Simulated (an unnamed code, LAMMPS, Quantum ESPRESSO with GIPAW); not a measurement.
# 29Si and 27Al NMR of a model of yttrium aluminosilicate glass

Aim: build a small model, relax it by DFT, and compute the NMR parameters of every atom, sorted by its surroundings. The system is an yttrium aluminosilicate glass of 41 atoms, Si7Y4Al4O26.

### 1. Making the glass

A disordered network takes many picoseconds of dynamics to form, which is cheap only with a classical potential.

7 SiO2, 2 Al2O3 and 6 CaO are placed at random in a cube, melted at 4000 K and cooled at 100 K/ps under a pair potential with partial charges, then annealed from 600 K and put through a short minimisation. The parameters are a working set for making starting structures, not a validated force field for this composition.

Contents of glass.data:

```
glass

43 atoms
4 atom types

0 8.4108 xlo xhi
0 8.4108 ylo yhi
0 8.4108 zlo zhi

Masses

1 28.085 # Si
2 26.982 # Al
3 40.078 # Ca
4 15.999 # O

Atoms # charge

1 1 2.4000 7.6274 7.1925 4.6974
2 1 2.4000 3.9903 8.3944 2.9984
3 1 2.4000 8.1880 2.8343 1.6597
4 1 2.4000 6.9689 7.9706 0.1563
5 1 2.4000 4.4059 4.6564 2.4097
6 1 2.4000 5.7707 5.1645 0.5572
7 1 2.4000 2.5234 7.9530 0.8969
8 2 1.8000 0.8190 6.4071 7.4080
9 2 1.8000 1.6803 4.1604 3.7027
10 2 1.8000 5.7596 0.8695 6.3017
11 2 1.8000 3.5980 2.5272 5.2402
12 3 1.2000 1.4351 2.7001 7.1568
13 3 1.2000 2.2184 5.2912 8.2222
14 3 1.2000 7.3957 0.6350 4.4021
15 3 1.2000 5.6805 2.3032 4.3634
16 3 1.2000 5.3572 0.9264 1.0667
17 3 1.2000 5.3736 3.0946 1.4919
18 4 -1.2000 3.3201 2.9356 2.9524
19 4 -1.2000 5.7163 4.0767 4.5878
20 4 -1.2000 3.7622 6.8481 4.2426
21 4 -1.2000 2.2752 0.9415 5.6106
22 4 -1.2000 7.7806 2.6698 6.0262
23 4 -1.2000 5.4678 7.4191 7.7282
24 4 -1.2000 3.6509 5.6944 5.5870
[... 16 lines left out ...]
41 4 -1.2000 2.3789 5.1485 2.3855
42 4 -1.2000 1.8637 4.8760 6.3036
43 4 -1.2000 5.0787 4.9571 6.5048
```

Contents of in.glass:

```
units metal
atom_style charge
boundary p p p
read_data glass.data
pair_style hybrid/overlay coul/dsf 0.25 8.0 pedone 5.5
pair_coeff * * coul/dsf
pair_coeff 1 1 pedone 0 1 1 20 # Si-Si
pair_coeff 1 2 pedone 0 1 1 20 # Si-Al
pair_coeff 1 3 pedone 0 1 1 20 # Si-Ca
pair_coeff 1 4 pedone 0.340554 2.0067 2.1 1 # Si-O
pair_coeff 2 2 pedone 0 1 1 20 # Al-Al
pair_coeff 2 3 pedone 0 1 1 20 # Al-Ca
pair_coeff 2 4 pedone 0.361581 1.900442 2.164818 0.9 # Al-O
pair_coeff 3 3 pedone 0 1 1 20 # Ca-Ca
pair_coeff 3 4 pedone 0.030211 2.241334 2.923245 5 # Ca-O
pair_coeff 4 4 pedone 0.042395 1.379316 3.618701 22 # O-O
neigh_modify every 1 delay 0 check yes one 4000
minimize 1e-6 1e-6 300 3000
reset_timestep 0
timestep 0.001
velocity all create 4000 119 mom yes rot yes
thermo_style custom step temp pe press vol density
thermo 5000
fix 1 all nvt temp 4000 4000 0.1
run 20000
unfix 1
timestep 0.002
thermo 1541
dump 1 all custom 3700 quench.dump id type xs ys zs
dump_modify 1 sort id
fix 2 all nvt temp 4000 300 0.1
run 18500
unfix 2
undump 1
thermo 2500
fix 3 all npt temp 600 300 0.1 iso 1.0 1.0 1.0
run 15000
unfix 3
fix 4 all box/relax iso 0.0
minimize 1e-10 1e-8 2000 20000
write_dump all custom final.dump id type xs ys zs modify sort id
```

Run with:

```
> lmp -in in.glass -log none -nocite
```

Numbers of over 12 decimals in the logs are rounded to 6 here.

Output:

```text
LAMMPS
  orthogonal box = (0 0 0) to (8.4108 8.4108 8.4108)
  43 atoms
   Step          Temp          E_pair         E_mol          TotEng         Press
         0   0             -209.31844      0             -209.31844      439365.84
       145   0             -590.93947      0             -590.93947     -30430.591
Minimization stats:
  Stopping criterion = linesearch alpha is zero
  Energy initial, next-to-last, final =
     -209.318442098249  -590.939472829042  -590.939472829042
   Step          Temp          PotEng         Press          Volume        Density
         0   4000          -590.93947      8552.9337      594.99308      2.6819132
      5000   3902.9654     -559.69972      38420.091      594.99308      2.6819132
     10000   4123.547      -567.06333      108716.76      594.99308      2.6819132
     15000   4658.6612     -565.72615      49211.511      594.99308      2.6819132
     20000   5118.9868     -567.32966      73195.844      594.99308      2.6819132
   Step          Temp          PotEng         Press          Volume        Density
     20000   5118.9868     -567.32966      73195.844      594.99308      2.6819132
     20033   4608.4933     -566.96404      46117.241      594.99308      2.6819132
     21574   3829.4244     -572.11304      2997.2774      594.99308      2.6819132
     23115   3702.4115     -571.97101      19544.111      594.99308      2.6819132
     24656   3029.0548     -575.89265      17542.533      594.99308      2.6819132
     26197   2777.7061     -575.38588     -18048.716      594.99308      2.6819132
     27738   2734.9969     -577.80436      72253.47       594.99308      2.6819132
     29279   1843.5195     -577.93399     -12276.068      594.99308      2.6819132
     30820   1795.3211     -578.84675     -10718.469      594.99308      2.6819132
     32361   1745.5317     -584.38956      4916.6045      594.99308      2.6819132
     33902   1174.5118     -586.84974     -7342.052       594.99308      2.6819132
     35443   680.73064     -587.52576     -16541.959      594.99308      2.6819132
     36984   656.23062     -590.32708     -26096.811      594.99308      2.6819132
     38500   276.59665     -591.73684     -28635.474      594.99308      2.6819132
   Step          Temp          PotEng         Press          Volume        Density
     38500   276.59665     -591.73684     -28635.474      594.99308      2.6819132
     40000   517.58386     -590.74096     -2616.0852      577.33813      2.7639259
     42500   460.01599     -591.1226       672.53093      554.05197      2.8800905
     45000   451.85609     -590.44315      11721.285      551.06371      2.8957084
     47500   414.22529     -592.20252      18040.252      547.37691      2.9152121
     50000   379.16361     -591.75159      8583.3612      560.25858      2.8481844
     52500   322.90351     -592.59226      753.46932      548.26248      2.9105033
     53500   332.65463     -592.7647       17369.076      539.5506       2.9574979
WARNING: Energy due to 1 extra global DOFs will be included in minimizer energies
   Step          Temp          PotEng         Press          Volume        Density
     53500   332.65463     -592.7647       17369.076      539.5506       2.9574979
     53509   332.65463     -592.76675      16814.728      539.7358       2.9564831
Minimization stats:
  Stopping criterion = energy tolerance
  Energy initial, next-to-last, final =
     -592.764695577202  -592.766750952208  -592.766751006664
```

After the quench: divalent ions replaced, three for two, by Y.

### 2. Relaxation by DFT

Shieldings move by ppm for hundredths of an ångström, so the atoms must first be relaxed by DFT. The cell keeps its cubic shape and may change its volume.

This step: DFT, PBE, plane-wave PAW, default files, scalar-relativistic, relaxation (unnamed code).

Contents of input.yaml:

```yaml
crystal:
  lattice:
    - [8.1419245761, 0.0, 0.0]
    - [0.0, 8.1419245761, 0.0]
    - [0.0, 0.0, 8.1419245761]
  atoms:
    - { symbol: Si, position: [0.065854, 0.552793, 0.103102] }
    - { symbol: Si, position: [0.042852, 0.536208, 0.745053] }
    - { symbol: Si, position: [0.860022, 0.045871, 0.102947] }
    - { symbol: Si, position: [0.450957, 0.804263, 0.653429] }
    - { symbol: Si, position: [0.863653, 0.089219, 0.714342] }
    - { symbol: Si, position: [0.98915, 0.790332, 0.502714] }
    - { symbol: Si, position: [0.77423, 0.368804, 0.256414] }
    - { symbol: "Y", position: [0.173625, 0.933779, 0.919719] }
    - { symbol: "Y", position: [0.657659, 0.476354, 0.60863] }
    - { symbol: "Y", position: [0.728626, 0.70802, 0.984212] }
    - { symbol: "Y", position: [0.524646, 0.091424, 0.927106] }
    - { symbol: Al, position: [0.100243, 0.348325, 0.413597] }
    - { symbol: Al, position: [0.206019, 0.035096, 0.270217] }
    - { symbol: Al, position: [0.25801, 0.1715, 0.651364] }
    - { symbol: Al, position: [0.368753, 0.470176, 0.858016] }
    - { symbol: O, position: [0.886666, 0.634588, 0.45768] }
    - { symbol: O, position: [0.481158, 0.526983, 0.007702] }
    - { symbol: O, position: [0.872167, 0.946878, 0.56556] }
    - { symbol: O, position: [0.606121, 0.396888, 0.342094] }
    - { symbol: O, position: [0.340657, 0.9712, 0.695846] }
    - { symbol: O, position: [0.168233, 0.484109, 0.254932] }
    - { symbol: O, position: [0.407159, 0.610698, 0.69394] }
    - { symbol: O, position: [0.706014, 0.201983, 0.687377] }
    - { symbol: O, position: [0.363114, 0.278737, 0.787999] }
    - { symbol: O, position: [0.128217, 0.864686, 0.395738] }
    - { symbol: O, position: [0.756377, 0.906183, 0.18426] }
    - { symbol: O, position: [0.487933, 0.812314, 0.469462] }
    - { symbol: O, position: [0.881972, 0.484658, 0.142286] }
    - { symbol: O, position: [0.048628, 0.156777, 0.713944] }
    - { symbol: O, position: [0.043121, 0.091128, 0.156302] }
    - { symbol: O, position: [0.863985, 0.010541, 0.905] }
    - { symbol: O, position: [0.149896, 0.483092, 0.929514] }
    - { symbol: O, position: [0.059443, 0.73778, 0.065795] }
    - { symbol: O, position: [0.866657, 0.514069, 0.803811] }
    - { symbol: O, position: [0.899986, 0.285388, 0.388831] }
    - { symbol: O, position: [0.748965, 0.206063, 0.131918] }
    - { symbol: O, position: [0.354345, 0.991556, 0.134668] }
    - { symbol: O, position: [0.116379, 0.434586, 0.59781] }
    - { symbol: O, position: [0.052693, 0.725821, 0.691927] }
    - { symbol: O, position: [0.243245, 0.179446, 0.42969] }
    - { symbol: O, position: [0.597448, 0.845532, 0.773772] }
  symmetry: { detect: false }
kpoints:
  mp_grid: { grid: [1, 1, 1] }
scf:
  occupations: { method: fermi_dirac, width: 0.05 }
hamiltonian:
  xc: pbe
output:
  forces: true
  stress: true
relax:
  f_tol: 0.04
  max_steps: 150
  escape_saddle: false
  cell: { stress_tol: 0.6, fix: [shape] }
```

Run with:

```
> dft run input.yaml --threads 4 --pin off --max-ram 8192MiB --backend cpu --events-out ev --progress --plain --runs-dir out
```

Output:

```text
Engine: dft, x86_64-unknown-linux-gnu
Pseudopotentials: kind: paw
Pseudopotential: Si, paw, valence charge 4, recommended cutoff 420 eV (normal), Si.paw
Pseudopotential: Y, paw, valence charge 11, recommended cutoff 420 eV (normal), Y.paw
Pseudopotential: Al, paw, valence charge 3, recommended cutoff 420 eV (normal), Al.paw
Pseudopotential: O, paw, valence charge 6, recommended cutoff 420 eV (normal), O.paw
Functional definition: PBE
  parameter kappa = 0.804
  parameter beta = 0.066725
  exchange = pbe_x(kappa = kappa, mu = beta*pi^2/3)
  correlation = pbe_c(beta = beta)
Crystal: 41 atoms, lattice volume = 539.736 Å³
Basis set: ecut = 420 eV, 10635 PW (Γ), exchange–correlation on 120×120×120 points (8 copies of the dense FFT grid, shifted against one another)
Bands: 161, of which v1, the nominal top of the filled ones, is band 120 counted from 1 (119 counted from 0)
Symmetry: 1 space group operations
k-points: 1
Non-local potential: Si, projectors of the file, l = 0: 2, l = 1: 2, l = 2: 2
Non-local potential: Y, projectors of the file, l = 0: 3, l = 1: 2, l = 2: 2, l = 3: 1
Non-local potential: Al, projectors of the file, l = 0: 2, l = 1: 2, l = 2: 1
Non-local potential: O, projectors of the file, l = 0: 2, l = 1: 2, l = 2: 1
PAW form: soft (Blöchl's): semilocal exchange-correlation on the pseudo side does not see the compensation charge
PAW one-centre angular grid: Si, 110 points (default); XC on 64 Gauss nodes
PAW one-centre angular grid: Y, 590 points (default); XC on 64 Gauss nodes
PAW one-centre angular grid: Al, 110 points (default); XC on 64 Gauss nodes
PAW one-centre angular grid: O, 110 points (default); XC on 64 Gauss nodes
Initial density: superposition of atomic densities (neutral atoms: chi_scale 0, normalization atom), corrected by the library's trained network
Initial wavefunctions: pseudopotential atomic-orbital guess
Functional: x = pbe(κ = 0.804, μ = 0.219515), c = pbe(β = 0.066725)
SCF iter   1: F=—  HF=-36792.403203 eV  |F-HF|=—  |Δ(HF+E_count)|=         —  Δρ=4.17e-3  dr2=1.38e-1  ethr=1.77e-3  ⟨swp⟩=7.0  Hψ=728  notcnv=0  defer=15
preconditioner: auto → Resta (q_TF=auto, 2.384 Å⁻¹)  ε∞=3.6  [insulator: Δε(μ)=1.510 eV  Ē_g=15.083 eV  σ=0.050 eV  W_gap=1.00  n_scr=122 (ndim 8)  ℏωp=24.3 eV  f_vac=0.106  D(μ)=0.00/eV (n_scr^D=0)  ε∞_Penn≈3.6]
SCF iter   2: F=—  HF=-36792.371164 eV  |F-HF|=—  |Δ(HF+E_count)|=   3.20e-2  Δρ=2.49e-3  dr2=3.14e-2  ethr=5.76e-5  ⟨swp⟩=2.0  Hψ=271  notcnv=0  defer=28
SCF iter   3: F=—  HF=-36792.367443 eV  |F-HF|=—  |Δ(HF+E_count)|=   3.72e-3  Δρ=1.06e-3  dr2=1.12e-2  ethr=1.31e-5  ⟨swp⟩=2.0  Hψ=209  notcnv=0  defer=28
SCF iter   4: F=—  HF=-36792.365934 eV  |F-HF|=—  |Δ(HF+E_count)|=   1.51e-3  Δρ=4.87e-4  dr2=1.36e-3  ethr=4.65e-6  ⟨swp⟩=2.0  Hψ=209  notcnv=0  defer=28
SCF iter   5: F=—  HF=-36792.365783 eV  |F-HF|=—  |Δ(HF+E_count)|=   1.51e-4  Δρ=2.21e-4  dr2=2.61e-4  ethr=5.65e-7  ⟨swp⟩=2.0  Hψ=265  notcnv=0  defer=31
SCF iter   6: F=—  HF=-36792.365848 eV  |F-HF|=—  |Δ(HF+E_count)|=   6.50e-5  Δρ=7.66e-5  dr2=3.26e-5  ethr=1.09e-7  ⟨swp⟩=2.0  Hψ=224  notcnv=0  defer=31
SCF iter   7: F=—  HF=-36792.366787 eV  |F-HF|=—  |Δ(HF+E_count)|=   9.39e-4  Δρ=4.11e-5  dr2=9.61e-6  ethr=1.36e-8  ⟨swp⟩=2.0  Hψ=221  notcnv=0  defer=31
SCF iter   8: F=—  HF=-36792.366788 eV  |F-HF|=—  |Δ(HF+E_count)|=   1.71e-6  Δρ=1.29e-5  dr2=1.08e-6  ethr=4.00e-9  ⟨swp⟩=2.0  Hψ=215  notcnv=0  defer=31
SCF iter   9: F=—  HF=-36792.366789 eV  |F-HF|=—  |Δ(HF+E_count)|=   1.02e-6  Δρ=7.79e-6  dr2=3.22e-7  ethr=4.52e-10  ⟨swp⟩=2.0  Hψ=221  notcnv=0  defer=31
SCF iter  10: F=-36792.366789 eV  HF=-36792.366789 eV  |F-HF|=2.29e-8  |Δ(HF+E_count)|=   8.10e-8  Δρ=2.32e-6  dr2=3.57e-8  ethr=4.17e-11  ⟨swp⟩=5.0  Hψ=498  notcnv=0
SCF 1 converged in 10 iterations: F = -36792.366789 eV  dr2 = 3.57e-8
[...]
Internal energy: -36802.274524 eV  (E = F + TS)
E sigma→0 (E₀):  -36802.274524 eV
Fermi energy:    6.203458 eV
--- Per-component energies (eV) ---
  E_band       = -1199.977246
  E_kinetic    = 6252.217035
  E_local      = -16855.463855  (includes V_loc(G=0)·N_el)
  E_nonlocal   = 1651.736674
  E_hartree    = 6331.245219
  E_xc         = -3182.260440
  E_vxc        = -3720.320814  (∫ρ·V_xc dr)
  E_paw        = -20885.340979  (= ΣΔE_a)
  E_vpaw       = -1190.703708  (= ΣTr[D̂ρ^β])
  E_aug_tail   = 0.065388  (compensation charges beyond the density's cutoff)
  E_ewald      = -10114.473567
  E_smearing   = -0.000000  (= −TS)
  E_closure    = -0.000000  (closes the sum)
  Σ components = -36802.274524   (vs F -36802.274524, Δ=0.00e0)
--- Forces (eV/Å), atoms counted from 1 ---
  atom   1  Si     0.01059083    -0.01339930    -0.00569650
  atom   2  Si     0.01416834    -0.02628844     0.01293974
  atom   3  Si    -0.01156803    -0.00815388     0.01340502
  atom   4  Si    -0.00546043    -0.02125961     0.00165022
  atom   5  Si    -0.01957978     0.00826405    -0.01362665
  atom   6  Si    -0.00030354     0.02040909     0.00497651
  atom   7  Si     0.01003709    -0.01255846     0.01538639
  atom   8  Y     -0.00621576    -0.00722975    -0.00040170
  atom   9  Y     -0.00960776    -0.00411139    -0.00716840
  atom  10  Y      0.00099237     0.00125750    -0.00535103
  atom  11  Y      0.00688621     0.02874509    -0.01334277
  atom  12  Al    -0.01023879    -0.00646688    -0.01872633
  atom  13  Al    -0.00080526     0.01237014     0.00484288
  atom  14  Al     0.00396122    -0.01264236    -0.00059930
[...]
atom  37  O     -0.00803620    -0.01174285     0.00248848
  atom  38  O     -0.01088796     0.01523413    -0.00906951
  atom  39  O     -0.00125077     0.00771293    -0.00219687
  atom  40  O     -0.00459424     0.00208259     0.00037537
  atom  41  O     -0.00222798     0.00956567     0.00263930
  max |Σ_I F_I| component: 3.20e-5 eV/Å
--- Stress (GPa, compression-positive) ---
        1.437956       0.109989       2.599648
        0.109995       0.241911      -0.563586
        2.599649      -0.563578      -0.406979
  P = ⅓ Tr σ = 0.4243 GPa (4.243 kbar)
--- Relaxed structure (15 steps of the walk, 14 accepted, 1 SCFs on fresh bases) ---
  F+E_penalty+E_count = -36802.27452445 eV   max|allowed force component| = 2.874e-2 eV/Å   (the final SCF, on the basis selected at the relaxed cell)
  cell:  # Å, volume = 571.6999 Å³
    - [8.299579, 0, 0]
    - [0, 8.299579, 0]
    - [0, 0, 8.299579]
  atoms:
    - { symbol: Si, position: [0.072705, 0.536116, 0.086620] }
    - { symbol: Si, position: [0.020034, 0.555875, 0.732047] }
    - { symbol: Si, position: [0.832647, -0.00322867, 0.116732] }
    - { symbol: Si, position: [0.469711, 0.818973, 0.701847] }
    - { symbol: Si, position: [0.870765, 0.071897, 0.742373] }
    - { symbol: Si, position: [1.015589, 0.817756, 0.524455] }
    - { symbol: Si, position: [0.784974, 0.347719, 0.225130] }
    - { symbol: Y, position: [0.149231, 0.926857, 0.937709] }
    - { symbol: Y, position: [0.683186, 0.597090, 0.509992] }
    - { symbol: Y, position: [0.676208, 0.640635, 1.007214] }
    - { symbol: Y, position: [0.519525, 0.156622, 0.933033] }
    - { symbol: Al, position: [0.096791, 0.372420, 0.405033] }
    - { symbol: Al, position: [0.199917, 0.036195, 0.280927] }
    - { symbol: Al, position: [0.238403, 0.145571, 0.638618] }
    - { symbol: Al, position: [0.355602, 0.465212, 0.820943] }
    - { symbol: O, position: [0.920595, 0.667548, 0.446613] }
    - { symbol: O, position: [0.501918, 0.439977, -0.029364] }
    - { symbol: O, position: [0.887223, 0.958626, 0.581214] }
    - { symbol: O, position: [0.644673, 0.474903, 0.272391] }
    - { symbol: O, position: [0.328831, 0.962324, 0.717862] }
    - { symbol: O, position: [0.175264, 0.455352, 0.227695] }
    - { symbol: O, position: [0.415319, 0.625165, 0.698090] }
    - { symbol: O, position: [0.716373, 0.183434, 0.754705] }
    - { symbol: O, position: [0.367869, 0.272015, 0.743133] }
    - { symbol: O, position: [0.167892, 0.881198, 0.422712] }
    - { symbol: O, position: [0.731934, 0.845088, 0.174437] }
    - { symbol: O, position: [0.577524, 0.826838, 0.541846] }
    - { symbol: O, position: [0.888705, 0.452634, 0.084258] }
    - { symbol: O, position: [0.060871, 0.134218, 0.761345] }
[...]
- { symbol: O, position: [0.322765, 1.041898, 0.104159] }
    - { symbol: O, position: [0.108452, 0.440588, 0.603109] }
    - { symbol: O, position: [0.081953, 0.745409, 0.706419] }
    - { symbol: O, position: [0.219224, 0.193474, 0.430080] }
    - { symbol: O, position: [0.554034, 0.843771, 0.879007] }
[key lines of the parts left out:]
SCF converged after 5 iterations
Free energy (F): -36802.274524 eV
```

It took 37 s on 4 threads of Intel Xeon Platinum 8488C (Sapphire Rapids), shared host; peak memory 0.71 GiB; 1.9 min of CPU time.

The steps of the relaxation:

```
step  energy less that of the first step (eV)  largest force component (eV/Å)  pressure (GPa)  volume (Å³)
   1                                   0.0000                          5.2613            7.06       539.74
   2                                  -5.0687                          3.0439            4.62       538.93
   3                                  -7.5089                          2.1716            2.16       544.15
   4                                  -8.3641                          1.2311           -0.19       557.10
   5                                  -8.9162                          0.6378           -0.39       560.69
   6                                  -9.2736                          0.4494           -0.62       566.97
   7                                  -9.5158                          0.4632           -0.21       569.79
   8                                  -9.6491                          0.1876           -0.28       571.87
   9                                  -9.6971                          0.3592            0.08       570.29
  10                                  -9.7281                          0.3794            0.04       571.39
  11                                  -9.7388                          0.5134            0.05       571.86
  12                                  -9.7844                          0.1359           -0.07       570.90
  13                                  -9.7551                          0.2020            0.02       570.60
  14                                  -9.7937                          0.0682            0.03       571.50
  15                                  -9.7942                          0.0289            0.00       571.70
 16*                                  -9.9077                          0.0287            0.42       571.70
```

Relaxation steps marked * repeat the geometry before them on a plane-wave basis chosen anew for their cell, so energy and pressure can jump there. Relaxation step 13 was tried and not accepted.

```
     cell as run  before  after  change
           a (Å)   8.142  8.300  +1.9 %
           b (Å)   8.142  8.300  +1.9 %
           c (Å)   8.142  8.300  +1.9 %
volume (Å³/atom)   13.16  13.94  +5.9 %
```

The atoms that moved most (Å, as changes of fractional coordinates times the final cell):

```
atom      dx      dy      dz  length
  Y9   0.212   1.002  -0.819   1.311
 O27   0.744   0.121   0.601   0.964
 O41  -0.360  -0.015   0.873   0.945
 O19   0.320   0.647  -0.579   0.925
 O17   0.172  -0.722  -0.308   0.804
 Y10  -0.435  -0.559   0.191   0.734
 O34  -0.328   0.381  -0.325   0.598
 O23   0.086  -0.154   0.559   0.586
```

[end of part 1 of 3]

[Banner, clock, file and message-heading lines were taken out of the pw.x and gipaw.x logs.]

[Logs are printed without paths, hosts, clocks, repeated set-up lines and the standing remarks that a program may print on its own settings, such as how far it seeks lower states.]

[Hosts, paths, dates, database ids (printed as entryN), source tags and the programs' standing remarks are cut or masked in the printed files.]

[Where a shifted k mesh is named, it is that of the shielding runs; field gradients and relaxations by the unnamed code can have run on the unshifted mesh.]

[This study's Quantum ESPRESSO runs used a patched development version (8.0dev).]
